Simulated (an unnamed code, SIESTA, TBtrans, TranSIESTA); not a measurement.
**In chain with one bond drawn out by 0.5 Å: electron transport**

Which level of theory is enough for the transmission of In chain with one bond drawn out by 0.5 Å? The current runs along the third cell vector; the first and last atoms are layers of the leads.

Main program and level: SIESTA 5.4.2, TranSIESTA 5.4.2, TBtrans 5.4.2 and the unnamed code; PBE, numerical atomic orbitals (DZP), PseudoDojo norm-conserving files converted to PSML; other levels are named step by step, in the first sound run; inputs show where later runs differ.

This is a report of a sequence of runs, with most program output left out.

## Step 1: Set-up

The cell holds 10 atoms: 10 In. Cell: a = 9.000 Å, b = 9.000 Å, c = 30.000 Å, α = 90.0°, β = 90.0°, γ = 90.0°. Regions: left electrode layer, 3 atoms (3 In); scattering region, 4 atoms (4 In); right electrode layer, 3 atoms (3 In). Vacuum lies along a and b. The structure's axis is c.

Coordinates:

```xyz
10
Lattice="9.0000 0.0000 0.0000 0.0000 9.0000 0.0000 0.0000 0.0000 30.0000" Properties=species:S:1:pos:R:3
In    4.5000    4.5000    1.4750
In    4.5000    4.5000    4.4250
In    4.5000    4.5000    7.3750
In    4.5000    4.5000   10.3250
In    4.5000    4.5000   13.2750
In    4.5000    4.5000   16.7250
In    4.5000    4.5000   19.6750
In    4.5000    4.5000   22.6250
In    4.5000    4.5000   25.5750
In    4.5000    4.5000   28.5250
```

## Step 2: The electrode

First the electrode alone: a periodic run of one principal layer, saved for the self-energies. Its Fermi level is the reference for all that follows.

The input, ELEC.fdf:

```
SystemLabel ELEC
NumberOfAtoms 3
NumberOfSpecies 1
%block ChemicalSpeciesLabel
  1 49 In
%endblock ChemicalSpeciesLabel
LatticeConstant 1.0 Ang
%block LatticeVectors
  9.000000 0.000000 0.000000
  0.000000 9.000000 0.000000
  0.000000 0.000000 8.850000
%endblock LatticeVectors
AtomicCoordinatesFormat Ang
%block AtomicCoordinatesAndAtomicSpecies
  4.500000 4.500000 1.475000 1
  4.500000 4.500000 4.425000 1
  4.500000 4.500000 7.375000 1
%endblock AtomicCoordinatesAndAtomicSpecies
XC.Functional GGA
XC.Authors PBE
PAO.BasisSize DZP
PAO.EnergyShift 0.01 Ry
PAO.SplitNorm 0.15
Mesh.Cutoff 250 Ry
ElectronicTemperature 300 K
Spin non-polarized
MaxSCFIterations 200
SCF.MustConverge true
SCF.DM.Tolerance 0.0001
SCF.H.Tolerance 0.001 eV
SCF.Mixer.Method Pulay
SCF.Mixer.Weight 0.1
SCF.Mixer.History 10
WriteMullikenPop 1
%block kgrid.MonkhorstPack
  1 0 0 0.0
  0 1 0 0.0
  0 0 34 0.0
%endblock kgrid.MonkhorstPack
Diag.ParallelOverK true
TS.HS.Save true
TS.DE.Save true
```

On the command line:

```sh
OMP_NUM_THREADS=1 mpirun -n 2 siesta ELEC.fdf > dzp.lead.out
```

This step gave:

| Quantity | Value |
| --- | --- |
| free energy | -5417.7017 eV |
| Fermi energy | -3.246 eV |
| orbitals | 54 |
| largest coupling past the next principal layer | 0 eV |

SIESTA lists orbital radii in bohr. The longest on the lead's atoms, 8.35 bohr, is 4.42 Å, so two such orbitals overlap up to 8.83 Å; the nearest atoms of layers two apart are 11.80 Å apart. The projectors of the pseudopotentials let the Hamiltonian reach a little farther than the overlap.

A principal layer may touch only the next one. The stored Hamiltonian has no element past the next layer.

## Step 3: Self-consistent junction, 0 V, case PBE, DZP

This step: PBE, numerical atomic orbitals (DZP), PseudoDojo norm-conserving files converted to PSML; open system by non-equilibrium Green functions (TranSIESTA 5.4.2).

The scattering region is made self-consistent with the leads attached; the density comes from a contour in the complex plane, and the charge is free to flow in or out.

The input, DEV.fdf:

```
SystemLabel DEV
NumberOfAtoms 10
NumberOfSpecies 1
%block ChemicalSpeciesLabel
  1 49 In
%endblock ChemicalSpeciesLabel
LatticeConstant 1.0 Ang
%block LatticeVectors
  9.000000 0.000000 0.000000
  0.000000 9.000000 0.000000
  0.000000 0.000000 30.000000
%endblock LatticeVectors
AtomicCoordinatesFormat Ang
%block AtomicCoordinatesAndAtomicSpecies
  4.500000 4.500000 1.475000 1
  4.500000 4.500000 4.425000 1
  4.500000 4.500000 7.375000 1
  4.500000 4.500000 10.325000 1
  4.500000 4.500000 13.275000 1
  4.500000 4.500000 16.725000 1
  4.500000 4.500000 19.675000 1
  4.500000 4.500000 22.625000 1
  4.500000 4.500000 25.575000 1
  4.500000 4.500000 28.525000 1
%endblock AtomicCoordinatesAndAtomicSpecies
XC.Functional GGA
XC.Authors PBE
PAO.BasisSize DZP
PAO.EnergyShift 0.01 Ry
PAO.SplitNorm 0.15
Mesh.Cutoff 250 Ry
ElectronicTemperature 300 K
Spin non-polarized
MaxSCFIterations 200
SCF.MustConverge true
SCF.DM.Tolerance 0.002
SCF.H.Tolerance 0.03 eV
TS.SCF.DM.Tolerance 0.0001
TS.SCF.H.Tolerance 2.205e-04 Ry
SCF.Mixer.Method Pulay
SCF.Mixer.Weight 0.1
SCF.Mixer.History 10
WriteMullikenPop 1
%block kgrid.MonkhorstPack
  1 0 0 0.0
  0 1 0 0.0
  0 0 5 0.0
%endblock kgrid.MonkhorstPack
%block TS.Elecs
  Left
  Right
%endblock TS.Elecs
%block TS.Elec.Left
  HS ELEC.TSHS
  DM-init bulk
  chemical-potential Left
  semi-inf-direction -A3
  electrode-position 1
  bulk true
  Eta 0.0001 eV
  Out-of-core true
  tbt.Out-of-core false
%endblock TS.Elec.Left
%block TS.Elec.Right
  HS ELEC.TSHS
  DM-init bulk
  chemical-potential Right
  semi-inf-direction +A3
  electrode-position end -1
  bulk true
  Eta 0.0001 eV
  Out-of-core true
  tbt.Out-of-core false
%endblock TS.Elec.Right
%block TS.ChemPots
  Left
  Right
%endblock TS.ChemPots
%block TS.ChemPot.Left
  mu V/2
  contour.eq
    begin
      C-Left
      T-Left
    end
%endblock TS.ChemPot.Left
%block TS.Contour.C-Left
  part circle
  from -40.0 eV + V/2 to -10 kT + V/2
  points 25
  method g-legendre
%endblock TS.Contour.C-Left
%block TS.Contour.T-Left
  part tail
  from prev to inf
  points 10
  method g-fermi
%endblock TS.Contour.T-Left
%block TS.ChemPot.Right
  mu -V/2
  contour.eq
    begin
      C-Right
      T-Right
    end
%endblock TS.ChemPot.Right
%block TS.Contour.C-Right
  part circle
  from -40.0 eV - V/2 to -10 kT - V/2
  points 25
  method g-legendre
%endblock TS.Contour.C-Right
%block TS.Contour.T-Right
  part tail
  from prev to inf
  points 10
  method g-fermi
%endblock TS.Contour.T-Right
TS.Elecs.Neglect.Principal true
TS.Contours.Eq.Pole 2.5 eV
%block TS.Contours.nEq
  neq
%endblock TS.Contours.nEq
%block TS.Contour.nEq.neq
  part line
  from -|V|/2 - 5 kT to |V|/2 + 5 kT
  delta 0.02 eV
  method mid-rule
%endblock TS.Contour.nEq.neq
SaveElectrostaticPotential true
DM.UseSaveDM true
SolutionMethod transiesta
TS.Voltage 0 eV
TS.SCF.dQ.Converge false
TS.Contours.nEq.Eta 0.005 eV
```

On the command line:

```sh
OMP_NUM_THREADS=1 mpirun -n 2 siesta DEV.fdf > dzp.scf0.out
```

This step gave:

```
orbitals                         : 180
excess charge of the open region : 0.003 e
```

The open region is not held to a fixed charge; it ends 0.003 electron over neutrality, which is small.

## Step 4: T(E) at 0 V, case PBE, DZP

This step: PBE, numerical atomic orbitals (DZP), PseudoDojo norm-conserving files converted to PSML; open system by non-equilibrium Green functions (TBtrans 5.4.2).

T(E) comes from the Green function of the saved Hamiltonian with both leads attached, energy by energy.

The input, TBT.fdf:

```
TS.Voltage 0 eV
%block TBT.k
  1 0 0 0.0
  0 1 0 0.0
  0 0 1 0.0
%endblock TBT.k
%block TBT.Contour.line
  from -2.0125 eV to 2.0125 eV
  delta 0.025 eV
  method mid-rule
%endblock TBT.Contour.line
TBT.T.Bulk true
TBT.DOS.Gf true
TBT.T.Eig 3
TBT.Elecs.Eta 0.0001 eV
TBT.DOS.A true
TBT.Current.Orb true
%include DEV.fdf
```

On the command line:

```sh
OMP_NUM_THREADS=1 mpirun -n 2 tbtrans TBT.fdf > dzp.tbt0.out
```

This step gave:

```
transmission at the Fermi level : 2.635
open channels of the lead       : 2.998
conductance                     : 2.625 G₀
thermopower                     : -1.001 μV/K
```

One spin; set to 0 where a lead has no channel. Transmission against energy, zero at the Fermi level:

energy (eV), transmission and a bar:
```
   -2.000       0.45 #####
   -1.900       0.00 
   -1.800       0.00 
   -1.700       0.00 
   -1.600       0.00 
   -1.500       0.00 
   -1.400       0.00 
   -1.300       0.00 
   -1.200       0.93 ###########
   -1.100       0.93 ###########
   -1.000       0.93 ###########
   -0.900       0.93 ###########
   -0.800       0.93 ###########
   -0.700       0.93 ###########
   -0.600       0.93 ###########
   -0.500       0.93 ###########
   -0.400       0.93 ###########
   -0.300       0.93 ###########
   -0.200       0.93 ###########
   -0.100       2.61 ##############################
   -0.025       2.64 ##############################
    0.000       2.64 ##############################
    0.100       2.61 ##############################
    0.200       2.58 #############################
    0.300       2.56 #############################
    0.400       2.53 #############################
    0.500       2.52 #############################
    0.600       2.51 #############################
    0.700       2.50 ############################
    0.800       2.49 ############################
    0.900       2.49 ############################
    1.000       2.49 ############################
    1.100       2.49 ############################
    1.200       2.49 ############################
    1.300       2.49 ############################
    1.400       2.49 ############################
    1.500       2.50 ############################
    1.600       2.50 ############################
    1.700       2.50 ############################
    1.800       2.49 ############################
    1.900       2.49 ############################
    2.000       2.48 ############################
```

Mulliken DOS an atom, one spin over height of the atomic layer and energy from the Fermi level.

log10 of the mean of each cell in states/eV. Values, 12 rows by 4 columns:
```
-0.3 -0.3 -0.3 -0.3
-0.4 -0.2 -0.2 -0.4
-0.5 -0.2 -0.2 -0.5
-0.5 -0.1 -0.1 -0.5
-0.3 -0.1 -0.1 -0.3
 0.0  0.0  0.0  0.0
 0.0  0.0  0.0  0.0
-1.1 -0.9 -0.9 -1.1
-1.1 -0.9 -0.9 -1.1
-1.0 -0.8 -0.8 -1.0
-4.1 -4.4 -4.4 -4.1
-1.6 -1.6 -1.6 -1.6
```
Columns: height of the atomic layer (Å) from 10.3 to 19.7 (not evenly spaced); rows upwards: energy from the Fermi level (eV) from -2 to 2.

One spin. Table of open channels of the lead by energy, zero at the Fermi level:

| energy (eV) | open channels of the lead |
| --- | --- |
| -2.000 | 1.000 |
| -1.900 | 2.0e-6 |
| -1.800 | 1.4e-7 |
| -1.700 | 6.6e-8 |
| -1.600 | 5.7e-8 |
| -1.500 | 7.9e-8 |
| -1.400 | 2.3e-7 |
| -1.300 | 4.4e-4 |
| -1.200 | 1.000 |
| -1.100 | 1.000 |
| -1.000 | 1.000 |
| -0.900 | 1.000 |
| -0.800 | 1.000 |
| -0.700 | 1.000 |
| -0.600 | 1.000 |
| -0.500 | 1.000 |
| -0.400 | 1.000 |
| -0.300 | 1.000 |
| -0.200 | 1.000 |
| -0.100 | 3.00 |
| 0.000 | 3.00 |
| 0.100 | 3.00 |
| 0.200 | 3.00 |
| 0.300 | 3.00 |
| 0.400 | 3.00 |
| 0.500 | 3.00 |
| 0.600 | 3.00 |
| 0.700 | 3.00 |
| 0.800 | 3.00 |
| 0.900 | 3.00 |
| 1.000 | 3.00 |
| 1.100 | 3.00 |
| 1.200 | 3.00 |
| 1.300 | 3.00 |
| 1.400 | 3.00 |
| 1.500 | 3.00 |
| 1.600 | 3.00 |
| 1.700 | 3.00 |
| 1.800 | 3.00 |
| 1.900 | 3.00 |
| 2.000 | 3.00 |

The density of states, device has structure finer than the step of the table below, so its rows give means over 0.1 eV, whole bins alone (the curve runs from -2 to 2 eV). Peaks (eV: height): -0.15: 14.1.

One spin; device region. Density of states, device against energy, zero at the Fermi level; means over each step:

energy (eV), density of states, device (states/eV) and a bar:
```
     -1.9        0.0 
     -1.8        0.0 
     -1.7        0.0 
     -1.6        0.0 
     -1.5        0.0 
     -1.4        0.0 
     -1.3        0.4 #
     -1.2        0.6 ##
     -1.1        0.5 ##
     -1.0        0.5 ##
     -0.9        0.4 #
     -0.8        0.4 #
     -0.7        0.4 #
     -0.6        0.4 #
     -0.5        0.4 #
     -0.4        0.4 #
     -0.3        0.4 #
     -0.2        2.1 #######
     -0.1        8.9 ##############################
      0.0        5.6 ###################
      0.1        4.5 ###############
      0.2        3.9 #############
      0.3        3.4 ###########
      0.4        3.0 ##########
      0.5        2.7 #########
      0.6        2.5 ########
      0.7        2.3 ########
      0.8        2.1 #######
      0.9        2.0 #######
      1.0        2.0 #######
      1.1        1.9 ######
      1.2        1.9 ######
      1.3        1.9 ######
      1.4        1.9 ######
      1.5        1.9 ######
      1.6        1.9 ######
      1.7        1.9 ######
      1.8        1.9 #######
      1.9        2.0 #######
```

Eigenchannel transmission against energy, zero at the Fermi level:

| energy (eV) | channel 1 | channel 2 | channel 3 |
| --- | --- | --- | --- |
| -2.000 | 0.454 | 1.3e-10 | 3.2e-11 |
| -1.900 | 2.8e-7 | 1.2e-10 | 3.2e-11 |
| -1.800 | 3.6e-8 | 1.2e-10 | 3.2e-11 |
| -1.700 | 2.0e-8 | 1.2e-10 | 3.2e-11 |
| -1.600 | 1.9e-8 | 1.3e-10 | 3.2e-11 |
| -1.500 | 3.0e-8 | 1.3e-10 | 3.1e-11 |
| -1.400 | 9.7e-8 | 1.3e-10 | 3.1e-11 |
| -1.300 | 9.8e-5 | 1.2e-10 | 3.1e-11 |
| -1.200 | 0.930 | 1.2e-10 | 3.0e-11 |
| -1.100 | 0.935 | 1.2e-10 | 3.0e-11 |
| -1.000 | 0.934 | 1.2e-10 | 2.9e-11 |
| -0.900 | 0.932 | 1.2e-10 | 2.8e-11 |
| -0.800 | 0.931 | 1.2e-10 | 2.7e-11 |
| -0.700 | 0.930 | 1.2e-10 | 2.5e-11 |
| -0.600 | 0.929 | 1.2e-10 | 2.2e-11 |
| -0.500 | 0.929 | 1.2e-10 | 1.8e-11 |
| -0.400 | 0.928 | 1.2e-10 | 3.9e-11 |
| -0.300 | 0.928 | 6.0e-10 | 6.0e-10 |
| -0.200 | 0.928 | 5.2e-8 | 5.2e-8 |
| -0.100 | 0.928 | 0.839 | 0.839 |
| 0.000 | 0.928 | 0.854 | 0.854 |
| 0.100 | 0.928 | 0.841 | 0.841 |
| 0.200 | 0.929 | 0.826 | 0.826 |
| 0.300 | 0.929 | 0.813 | 0.813 |
| 0.400 | 0.929 | 0.803 | 0.803 |
| 0.500 | 0.929 | 0.795 | 0.795 |
| 0.600 | 0.929 | 0.789 | 0.789 |
| 0.700 | 0.930 | 0.785 | 0.785 |
| 0.800 | 0.930 | 0.782 | 0.782 |
| 0.900 | 0.930 | 0.780 | 0.780 |
| 1.000 | 0.930 | 0.780 | 0.780 |
| 1.100 | 0.930 | 0.780 | 0.780 |
| 1.200 | 0.930 | 0.780 | 0.780 |
| 1.300 | 0.931 | 0.781 | 0.781 |
| 1.400 | 0.931 | 0.782 | 0.782 |
| 1.500 | 0.931 | 0.783 | 0.783 |
| 1.600 | 0.931 | 0.783 | 0.783 |
| 1.700 | 0.931 | 0.783 | 0.783 |
| 1.800 | 0.931 | 0.782 | 0.782 |
| 1.900 | 0.931 | 0.780 | 0.780 |
| 2.000 | 0.931 | 0.777 | 0.777 |

The conductance is 2.63 G0. The largest eigenchannels at the Fermi level pass 0.93, 0.85 and 0.85. By hand: With G0 = 2e²/h = 77.48 µS, G = 2.63 × 77.48 µS = 203 µS, a resistance of 4.92 kΩ. The shot noise follows from the channels: F = ΣT(1 − T)/ΣT = 0.317 / 2.64 = 0.12.

## Step 5: The same cell by plane waves

This step: PBE, plane waves with PAW; transmission by layers (unnamed code).

Plane waves have no basis tied to the atoms, so this run checks the orbital bases from outside. It uses PAW potentials and a periodic cell whose end atoms stand for the leads. Level: PBE, plane waves with PAW; transmission by layers.

The input, input.yaml:

```yaml
crystal:
  lattice:
    - [9.0, 0.0, 0.0]
    - [0.0, 9.0, 0.0]
    - [0.0, 0.0, 30.0]
  atoms:
    - { symbol: In, position: [0.5, 0.5, 0.0491666667] }
    - { symbol: In, position: [0.5, 0.5, 0.1475] }
    - { symbol: In, position: [0.5, 0.5, 0.2458333333] }
    - { symbol: In, position: [0.5, 0.5, 0.3441666667] }
    - { symbol: In, position: [0.5, 0.5, 0.4425] }
    - { symbol: In, position: [0.5, 0.5, 0.5575] }
    - { symbol: In, position: [0.5, 0.5, 0.6558333333] }
    - { symbol: In, position: [0.5, 0.5, 0.7541666667] }
    - { symbol: In, position: [0.5, 0.5, 0.8525] }
    - { symbol: In, position: [0.5, 0.5, 0.9508333333] }
kpoints:
  mp_grid: { grid: [1, 1, 3] }
hamiltonian:
  xc: pbe
scf:
  occupations: { method: fermi_dirac, width: 0.05 }
output:
  transmission:
    leads: [[0, 1]]
    e_range: [-2.0, 2.0]
    de: 0.05
    kmesh: [1, 1]
    reduced_basis: true
  write_potential: true
  write_density: true
  volumetric_format: npy
```

On the command line:

```sh
dft run input.yaml --threads 2 --pin off --max-ram 4096MiB --backend cpu --events-out ev --progress --plain --runs-dir out
```

Run time: 96 s. Hardware: 2 threads; peak memory 2.4 GiB; 2.5 min of CPU time.

Numbers from this step:

```yaml
free_energy: -55966.3619 eV
transmission_at_the_fermi_level: 2.756
```

One spin. Table of transmission by energy, zero at the Fermi level:

energy (eV), transmission and a bar:
```
   -2.000       0.28 ###
   -1.800       0.00 
   -1.600       0.00 
   -1.400       0.00 
   -1.200       0.79 #########
   -1.000       0.92 ##########
   -0.800       0.93 ##########
   -0.600       0.93 ##########
   -0.400       0.93 ##########
   -0.200       0.93 ##########
    0.000       2.76 ##############################
    0.200       2.55 ############################
    0.400       2.44 ###########################
    0.600       2.45 ###########################
    0.800       2.49 ###########################
    1.000       2.52 ###########################
    1.200       2.55 ############################
    1.400       2.57 ############################
    1.600       2.57 ############################
    1.800       2.56 ############################
    2.000       2.54 ############################
```

One spin. Open channels of the lead against energy, zero at the Fermi level:

energy (eV), open channels of the lead and a bar:
```
    -2.00       1.00 ##########
    -1.90       0.00 
    -1.80       0.00 
    -1.70       0.00 
    -1.55       0.00 
    -1.45       0.00 
    -1.35       0.00 
    -1.25       0.00 
    -1.15       1.00 ##########
    -1.05       1.00 ##########
    -0.90       1.00 ##########
    -0.80       1.00 ##########
    -0.70       1.00 ##########
    -0.60       1.00 ##########
    -0.50       1.00 ##########
    -0.40       1.00 ##########
    -0.25       1.00 ##########
    -0.15       3.00 ##############################
    -0.05       3.00 ##############################
     0.00       3.00 ##############################
     0.05       3.00 ##############################
     0.15       3.00 ##############################
     0.25       3.00 ##############################
     0.40       3.00 ##############################
     0.50       3.00 ##############################
     0.60       3.00 ##############################
     0.70       3.00 ##############################
     0.80       3.00 ##############################
     0.90       3.00 ##############################
     1.05       3.00 ##############################
     1.15       3.00 ##############################
     1.25       3.00 ##############################
     1.35       3.00 ##############################
     1.45       3.00 ##############################
     1.55       3.00 ##############################
     1.70       3.00 ##############################
     1.80       3.00 ##############################
     1.90       3.00 ##############################
     2.00       3.00 ##############################
```

The transmission at the Fermi level is 2.76.

At the Fermi level the transmission is 2.76.

## Step 6: The junction at zero bias, case basis SZP

This step: PBE, numerical atomic orbitals (SZP), PseudoDojo norm-conserving files converted to PSML; open system by non-equilibrium Green functions (TranSIESTA 5.4.2).

Changed here: basis SZP. A smaller basis is cheaper as a rule and a larger one more complete; the conductance shows what that is worth. The electrode was run again at this level first.

Changes to DEV.fdf since step 3:

```diff
@@ -27,3 +27,3 @@
 XC.Authors PBE
-PAO.BasisSize DZP
+PAO.BasisSize SZP
 PAO.EnergyShift 0.01 Ry
```

On the command line:

```sh
OMP_NUM_THREADS=1 mpirun -n 2 siesta DEV.fdf > szp.scf0.out
```

The open region is not held to a fixed charge; it ends 0.0026 electron over neutrality, which is small.

## Step 7: Transmission at zero bias, case basis SZP

This step: PBE, numerical atomic orbitals (SZP), PseudoDojo norm-conserving files converted to PSML; open system by non-equilibrium Green functions (TBtrans 5.4.2).

TBT.fdf is that of step 4.

On the command line:

```sh
OMP_NUM_THREADS=1 mpirun -n 2 tbtrans TBT.fdf > szp.tbt0.out
```

One spin; set to 0 where a lead has no channel. Transmission against energy, zero at the Fermi level:

| energy (eV) | transmission |
| --- | --- |
| -2.000 | 0.419 |
| -1.900 | 0 |
| -1.800 | 0 |
| -1.700 | 0 |
| -1.600 | 0 |
| -1.500 | 0 |
| -1.400 | 0 |
| -1.300 | 0 |
| -1.200 | 0.919 |
| -1.100 | 0.937 |
| -1.000 | 0.938 |
| -0.900 | 0.938 |
| -0.800 | 0.937 |
| -0.700 | 0.936 |
| -0.600 | 0.936 |
| -0.500 | 0.935 |
| -0.400 | 0.935 |
| -0.300 | 0.936 |
| -0.200 | 0.936 |
| -0.100 | 2.63 |
| -0.050 | 2.65 |
| 0.000 | 2.64 |
| 0.100 | 2.60 |
| 0.200 | 2.56 |
| 0.300 | 2.53 |
| 0.400 | 2.50 |
| 0.500 | 2.48 |
| 0.600 | 2.47 |
| 0.700 | 2.46 |
| 0.800 | 2.46 |
| 0.900 | 2.46 |
| 1.000 | 2.46 |
| 1.100 | 2.47 |
| 1.200 | 2.47 |
| 1.300 | 2.48 |
| 1.400 | 2.49 |
| 1.500 | 2.50 |
| 1.600 | 2.50 |
| 1.700 | 2.51 |
| 1.800 | 2.51 |
| 1.900 | 2.51 |
| 2.000 | 2.51 |

The conductance is 2.63 G0, within 0.5 % of that of the case PBE, DZP. The largest eigenchannels at the Fermi level pass 0.94, 0.85 and 0.85.

[end of part 1 of 2]

[Logs are printed without paths, hosts, clocks, repeated set-up lines and the standing remarks that a program may print on its own settings, such as how far it seeks lower states.]

[Hosts, paths, dates, database ids (printed as entryN), source tags and the programs' standing remarks are cut or masked in the printed files.]
